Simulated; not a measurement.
# Sr on Ru(0001): change of the work function, part 3 of 4

How does one ordered layer of Sr (hcp site) change the work function of Ru(0001), and what dipole does each adsorbate carry?

Plane-wave DFT, PBE, built-in PAW.

So far, work function, upper face (eV): step 2 (the clean slab) 5.03; step 3 (17 atoms, coverage 0.25 ML, cell 2x2) 2.20.

### 5. The slab at 0.25 ML, atoms frozen

This step: plane-wave DFT, PBE, built-in PAW.

To see where the charge goes, the covered slab, the bare substrate and the adsorbate layer are each run at the same frozen positions and on the same grid.

The input, input.yaml:

```yaml
crystal:
  lattice:
    - [5.4, 0.0, 0.0]
    - [2.7, 4.6765371804, 0.0]
    - [0.0, 0.0, 27.6005482272]
  atoms:
    - { symbol: Ru, position: [0.3333333333, 0.3333333333, 0.3260804795] }
    - { symbol: Ru, position: [0.0, 0.0, 0.4035572015] }
    - { symbol: Ru, position: [0.3333333333, 0.3333333333, 0.4821108789] }
    - { symbol: Ru, position: [0.0, 0.0, 0.5587404719] }
    - { symbol: Ru, position: [0.3333333333, 0.8333333333, 0.3260804795] }
    - { symbol: Ru, position: [0.0, 0.5, 0.4035572015] }
    - { symbol: Ru, position: [0.3315113895, 0.8342443053, 0.4813573069] }
    - { symbol: Ru, position: [-0.0089177806, 0.5044588903, 0.5573452368] }
    - { symbol: Ru, position: [0.8333333333, 0.3333333333, 0.3260804795] }
    - { symbol: Ru, position: [0.5, 0.0, 0.4035572015] }
    - { symbol: Ru, position: [0.8342443053, 0.3315113895, 0.4813573069] }
    - { symbol: Ru, position: [0.5044588903, -0.0089177806, 0.5573452368] }
    - { symbol: Ru, position: [0.8333333333, 0.8333333333, 0.3260804795] }
    - { symbol: Ru, position: [0.5, 0.5, 0.4035572015] }
    - { symbol: Ru, position: [0.8342443053, 0.8342443053, 0.4813573069] }
    - { symbol: Ru, position: [0.5044588903, 0.5044588903, 0.5573452368] }
    - { symbol: Sr, position: [0.3333333333, 0.3333333333, 0.6503965218] }
kpoints:
  mp_grid: { grid: [7, 7, 1] }
hamiltonian:
  xc: pbe
scf:
  occupations: { method: fermi_dirac, width: 0.1 }
  convergence: { dr2_threshold: 1.0e-08 }
efield:
  axis: 3
  dipole_correction: true
  ramp_position: 0.97
  ramp_width: 0.06
output:
  write_potential: true
  write_density: true
  volumetric_format: npy
```

Started as:

```sh
$ dft run input.yaml --threads 4 --pin off --max-ram 6144MiB --backend cpu --events-out ev --progress --plain --runs-dir out
```

Numbers of over 12 decimals in the logs are rounded to 6 here.

What it wrote:

```text
[...]
Crystal: 17 atoms, lattice volume = 697.005 Å³
Basis set: ecut = 420 eV, 13491 PW (Γ)
Bands: 160, of which v1, the nominal top of the filled ones, is band 133 counted from 1 (132 counted from 0)
Symmetry: 6 space group operations
[...]
k-points: 8 of 49 (time reversal used)
[...]
SCF iter   1: F=—  HF=-97597.039151 eV  |F-HF|=—  |Δ(HF+E_count)|=         —  Δρ=1.66e-2  dr2=4.53e1  ethr=1.77e-3  p=0.482 e·Å  D=1.25e-1 V/Å  ΔV_dip=-3.45 eV  dr2_dipole=2.26e1  V_vac-E_F(+/−)=1.47/4.93 eV  ⟨swp⟩=10.2  Hψ=6136  notcnv=0
[...]
SCF iter  12: F=-97596.550641 eV  HF=-97596.550641 eV  |F-HF|=2.69e-9  |Δ(HF+E_count)|=   3.06e-8  Δρ=6.02e-7  dr2=5.10e-9  ethr=3.76e-12  p=0.400 e·Å  D=1.04e-1 V/Å  ΔV_dip=-2.86 eV  dr2_dipole=1.70e-10  V_vac-E_F(+/−)=2.20/5.07 eV  ⟨swp⟩=6.4  Hψ=3735  notcnv=0
SCF 1 converged in 12 iterations: F = -97596.550641 eV  dr2 = 5.10e-9
[...]
SCF converged after 12 iterations
Free energy (F): -97596.550641 eV
[...]
Internal energy: -97595.879512 eV  (E = F + TS)
E sigma→0 (E₀):  -97596.215076 eV
Entropy (-TS):   -0.671128 eV (-39.478 meV/atom)
Fermi energy:    5.565489 eV
Dipole field:    D = 0.103738 V/Å  (p = 0.399589 e·Å, saw-weighted, corrected)
Work function:   Φ+ = 2.2032 eV   Φ− = 5.0665 eV
[...]
--- Band table (eV; the first three rows and the last of 8) ---
  k-point 0: bands = [... 129 lower, 5.7348, 5.8405, 6.3667, 6.3667, 6.4854, 6.5577, 6.5577, 6.5921, ... 23 higher]
  k-point 1: bands = [... 129 lower, 5.6987, 5.7157, 5.9876, 6.2192, 6.2426, 6.2908, 6.3518, 6.4690, ... 23 higher]
  k-point 2: bands = [... 129 lower, 5.3881, 5.4516, 5.5570, 5.6014, 5.7136, 5.8834, 5.9066, 6.0252, ... 23 higher]
  k-point 7: bands = [... 129 lower, 4.9973, 5.0714, 5.1583, 5.2340, 5.3240, 5.3674, 5.7736, 5.9033, ... 23 higher]
```

Wall time 37 s (4 threads of Arm Neoverse V2, shared host); peak memory 2.6 GiB; 2.4 min of CPU time.

This step gave:

```yaml
energy_at_zero_smearing: -97596.2151 eV
work_function_upper_face: 2.203 eV
dipole_along_the_normal: 0.3996 e·Å
step_between_the_vacuum_levels: -2.863 eV
```

The work function of the upper face is 2.20 eV.

### 6. The substrate of the 0.25 ML cell alone

System of this step: Sr/Ru(0001), substrate alone, atoms held. The cell holds 16 atoms: 16 Ru. Its edges and angles: a = 5.400 Å, b = 5.400 Å, c = 27.601 Å, α = 90.0°, β = 90.0°, γ = 60.0°. Vacuum lies along c.

The second part, atoms unmoved.

input.yaml: that of step 5 with these lines changed.

```diff
@@ -22,3 +22,2 @@
     - { symbol: Ru, position: [0.5044588903, 0.5044588903, 0.5573452368] }
-    - { symbol: Sr, position: [0.3333333333, 0.3333333333, 0.6503965218] }
 kpoints:
```

What it wrote:

```text
[...]
Crystal: 16 atoms, lattice volume = 697.005 Å³
Basis set: ecut = 420 eV, 13491 PW (Γ)
Bands: 154, of which v1, the nominal top of the filled ones, is band 128 counted from 1 (127 counted from 0)
Symmetry: 6 space group operations
[...]
k-points: 8 of 49 (time reversal used)
[...]
SCF iter   1: F=—  HF=-94050.872079 eV  |F-HF|=—  |Δ(HF+E_count)|=         —  Δρ=6.97e-3  dr2=1.28e0  ethr=1.77e-3  p=0.012 e·Å  D=3.18e-3 V/Å  ΔV_dip=-0.09 eV  dr2_dipole=1.18e-3  V_vac-E_F(+/−)=4.65/4.74 eV  ⟨swp⟩=8.0  Hψ=5185  notcnv=0
[...]
SCF iter   9: F=-94050.856853 eV  HF=-94050.856853 eV  |F-HF|=3.75e-9  |Δ(HF+E_count)|=   2.26e-8  Δρ=1.06e-6  dr2=7.68e-9  ethr=3.91e-12  p=0.003 e·Å  D=7.96e-4 V/Å  ΔV_dip=-0.02 eV  dr2_dipole=2.29e-11  V_vac-E_F(+/−)=5.06/5.08 eV  ⟨swp⟩=4.1  Hψ=4653  notcnv=0
SCF 1 converged in 9 iterations: F = -94050.856853 eV  dr2 = 7.68e-9
[...]
SCF converged after 9 iterations
Free energy (F): -94050.856853 eV
[...]
Internal energy: -94050.203040 eV  (E = F + TS)
E sigma→0 (E₀):  -94050.529946 eV
Entropy (-TS):   -0.653814 eV (-40.863 meV/atom)
Fermi energy:    3.897576 eV
Dipole field:    D = 0.000800 V/Å  (p = 0.003080 e·Å, saw-weighted, corrected)
Work function:   Φ+ = 5.0576 eV   Φ− = 5.0797 eV
[...]
--- Band table (eV; the first three rows and the last of 8) ---
  k-point 0: bands = [... 124 lower, 4.0881, 4.0963, 4.8706, 4.8706, 4.9625, 4.9625, 4.9722, 5.0351, ... 22 higher]
  k-point 1: bands = [... 124 lower, 4.0281, 4.0391, 4.3049, 4.6699, 4.6710, 4.7947, 4.8540, 4.8897, ... 22 higher]
  k-point 2: bands = [... 124 lower, 3.7539, 3.7696, 3.8012, 3.9405, 3.9808, 4.4467, 4.4476, 4.4774, ... 22 higher]
  k-point 7: bands = [... 124 lower, 3.2866, 3.4705, 3.5481, 3.5558, 3.6060, 3.8291, 3.8534, 4.1175, ... 22 higher]
```

Elapsed: 31 s, on 4 threads; peak memory 2.5 GiB; 1.9 min of CPU time.

This step gave:

```
energy at zero smearing        : -94050.5299 eV
work function, upper face      : 5.058 eV
work function, lower face      : 5.080 eV
dipole along the normal        : 0.003080 e·Å
step between the vacuum levels : -0.02208 eV
```

The work function of the upper face is 5.06 eV.

### 7. The adsorbate layer of the 0.25 ML cell alone

System of this step: Sr/Ru(0001), adsorbate layer alone, atoms held. The cell holds 1 atom: 1 Sr. Cell: a = 5.400 Å, b = 5.400 Å, c = 27.601 Å, α = 90.0°, β = 90.0°, γ = 60.0°. Vacuum lies along c.

The third part; a free layer of atoms may carry a moment, so spin is on.

input.yaml, the sections that differ from step 6:

```yaml
crystal:
  lattice:
    - [5.4, 0.0, 0.0]
    - [2.7, 4.6765371804, 0.0]
    - [0.0, 0.0, 27.6005482272]
  atoms:
    - { symbol: Sr, position: [0.3333333333, 0.3333333333, 0.6503965218], spin: 1.0 }
magnetization:
  spin_polarized: true
# kpoints, hamiltonian, scf, efield, output: as in step 6
```

What it wrote:

```text
[...]
Crystal: 1 atoms, lattice volume = 697.005 Å³
Basis set: ecut = 420 eV, 13491 PW (Γ)
Bands: 10, of which v1, the nominal top of the filled ones, is band 5 counted from 1 (4 counted from 0)
Symmetry: 12 space group operations
k-points: 8 of 49
[...]
Starting moments: Σ|m| = 1 μB on 1 of 1 site
[...]
SCF iter   7: F=—  HF=-3543.084461 eV  |F-HF|=—  |Δ(HF+E_count)|=   2.51e-3  Δρ=8.13e-4 (↑8.13e-4 ↓8.13e-4)  dr2=7.27e-8  dr2_m=4.23e-3  M=0.008 μB ∫|m|=0.008 μB  β_m=0.32  ethr=1.99e-9  p=-0.000 e·Å  D=-6.91e-6 V/Å  ΔV_dip=0.00 eV  dr2_dipole=3.13e-9  V_vac-E_F(+/−)=2.63/2.63 eV  ⟨swp⟩=4.0  Hψ=387  notcnv=0
[...]
spin-set hold released at iteration 7 (site moments contracting): the magnetisation degrees of freedom join the quasi-Newton model from the next iteration; the mixer history was flushed
SCF iter   8: F=—  HF=-3543.085790 eV  |F-HF|=—  |Δ(HF+E_count)|=   1.33e-3  Δρ=5.63e-4 (↑5.63e-4 ↓5.63e-4)  dr2=3.44e-8  dr2_m=2.03e-3  M=0.005 μB ∫|m|=0.006 μB  β_m=0.39  ethr=1.55e-11  p=0.000 e·Å  D=5.19e-6 V/Å  ΔV_dip=-0.00 eV  dr2_dipole=9.75e-10  V_vac-E_F(+/−)=2.63/2.63 eV  ⟨swp⟩=11.4  Hψ=1074  notcnv=0  κ⁻¹=1.0e0(r=1)
density mixer auto → broyden: gapped, with few screened modes (density of states about μ 1.03 of a free-electron gas's, 16 screened modes)
SCF iter   9: F=—  HF=-3543.087024 eV  |F-HF|=—  |Δ(HF+E_count)|=   1.23e-3  Δρ=8.79e-6 (↑8.79e-6 ↓8.65e-6)  dr2=9.01e-8  dr2_m=4.84e-7  M=0.001 μB ∫|m|=0.001 μB  β_m=0.40  ethr=5.33e-11  p=-0.000 e·Å  D=-1.68e-5 V/Å  ΔV_dip=0.00 eV  dr2_dipole=1.61e-8  V_vac-E_F(+/−)=2.63/2.63 eV  ⟨swp⟩=5.9  Hψ=548  notcnv=0  κ⁻¹=6.6e-5(r=2)
[...]
SCF iter  15: F=-3543.087026 eV  HF=-3543.087026 eV  |F-HF|=8.82e-11  |Δ(HF+E_count)|=  7.92e-10  Δρ=3.78e-8 (↑3.64e-8 ↓3.78e-8)  dr2=1.10e-12  dr2_m=8.63e-12  M=0.000 μB ∫|m|=0.000 μB  ethr=1.00e-12  p=0.000 e·Å  D=8.59e-7 V/Å  ΔV_dip=-0.00 eV  dr2_dipole=1.64e-14  V_vac-E_F(+/−)=2.63/2.63 eV  ⟨swp⟩=3.0  Hψ=344  notcnv=0
SCF 1 converged in 15 iterations: F = -3543.087026 eV  dr2 = 1.10e-12
[...]
WARN: the starting moments were not kept: the SCF closed with an absolute magnetisation of 2.0e-5 μB, where they sum to 1 μB in size (1 site). That is at most 0.1 of that sum. Measured as dr2_m measures the in/out step, that magnetisation stands 1.1e-11 eV from none, at or under the dr2_threshold of 1.0e-8 eV: it is no larger than a step whose dr2_m would equal this threshold. The system may hold no moment; this SCF  [...]
[...]
this state was not tested for a lower state beside it, because the mixer in use, unlike msr1, does not test its closes by its own steps (another_mixer; see scf.mixing.algorithm and scf.lower_state_search)
SCF converged after 15 iterations
Magnetization: 0.0000 μB (5.0000 up, 5.0000 down)
Absolute magnetization: 0.0000 μB (∫|ρ↑−ρ↓|, with the PAW one-centre terms)
[...]
Per-site moments (μB) at R_I (Å): [(-1.977997672753529e-6, 2.227500)]
Free energy (F): -3543.087026 eV
[...]
Internal energy: -3543.064154 eV  (E = F + TS)
E sigma→0 (E₀):  -3543.075590 eV
Entropy (-TS):   -0.022872 eV (-22.872 meV/atom)
Fermi energy:    -1.918887 eV
Dipole field:    D = 0.000001 V/Å  (p = 0.000003 e·Å, saw-weighted, corrected)
Work function:   Φ+ = 2.6274 eV   Φ− = 2.6274 eV
[...]
--- Band table (eV; the first three rows and the last of 16) ---
[...]
```

Elapsed: 5.4 s, on 4 threads; peak memory 0.83 GiB.

Numbers from this step:

| Quantity | Value |
| --- | --- |
| energy at zero smearing | -3543.0756 eV |
| dipole along the normal | 2.95e-6 e·Å |

At this spacing and smearing the free layer keeps no moment.

### 8. Where the charge went at 0.25 ML

This step: plane-wave DFT, PBE, built-in PAW; density difference on adsorption.

The densities of the parts are taken from that of the whole and averaged over planes; the first moment of what is left gives the step in the potential.

This step gave:

- largest charge moved: 0.01142 e/Å²
- potential step from the moved charge: -2.840 eV

The electron density difference oscillates, so the rows of the table below give means over windows of 1 Å about each position, cut where the curve ends. Its maxima inside the range that stand out by 2 % of the span (Å: e/Å³): 12.9: 0.00246, 13.7: 0.00213, 14.7: 2.6e-4, 15.4: 0.00262, 16.5: 0.0201, 18.7: -0.00289. Its minima: 12.2: -4.3e-4, 13.2: -0.00352, 14.2: -0.00120, 15.1: -0.00648, 15.8: -0.0107, 18.0: -0.00670, 19.3: -0.00451.

Planar mean, whole system less its parts. Table of electron density difference by z; means over each step:

z (Å), electron density difference (e/Å³) and a bar from the least value:
```
        4     0.0000 ###########
        5     0.0000 ###########
        6     0.0000 ##########
        7    -0.0001 ##########
        8     0.0001 ###########
        9     0.0000 ###########
       10     0.0001 ###########
       11    -0.0001 ##########
       12    -0.0002 ##########
       13     0.0000 ##########
       14     0.0000 ###########
       15    -0.0016 #######
       16     0.0030 ################
       17     0.0100 ##############################
       18    -0.0054 
       19    -0.0038 ###
       20    -0.0021 ######
       21     0.0000 ###########
       22     0.0002 ###########
       23     0.0001 ###########
       24     0.0000 ###########
       25     0.0000 ###########
       26     0.0000 ###########
```

Planar mean, whole system less its parts. The electrons moved below z by z:

```tsv
z (Å)	electrons moved below z (e/Å²)
4	-1.4e-7
5	-1.6e-6
6	-1.2e-5
7	-6.0e-5
8	-3.6e-5
9	2.2e-5
10	6.3e-5
11	-3.3e-5
12	-1.9e-4
13	5.4e-4
14	8.3e-5
15	-0.00127
16	-0.00519
17	0.0103
18	0.00787
19	0.00369
20	1.6e-4
21	-3.3e-4
22	-1.4e-4
23	-4.1e-5
24	-9.4e-6
25	-1.6e-6
26	1.5e-7
```

[end of part 3 of 4]

[Logs are printed without paths, hosts, clocks, repeated set-up lines and the standing remarks that a program may print on its own settings, such as how far it seeks lower states.]

[Hosts, paths, dates, database ids (printed as entryN), source tags and the programs' standing remarks are cut or masked in the printed files.]

[Maps of the electrostatic potential energy from the program leave out the sawtooth potential of an applied field or a dipole correction, so their vacuum need not be flat; planar profiles and work functions include it.]
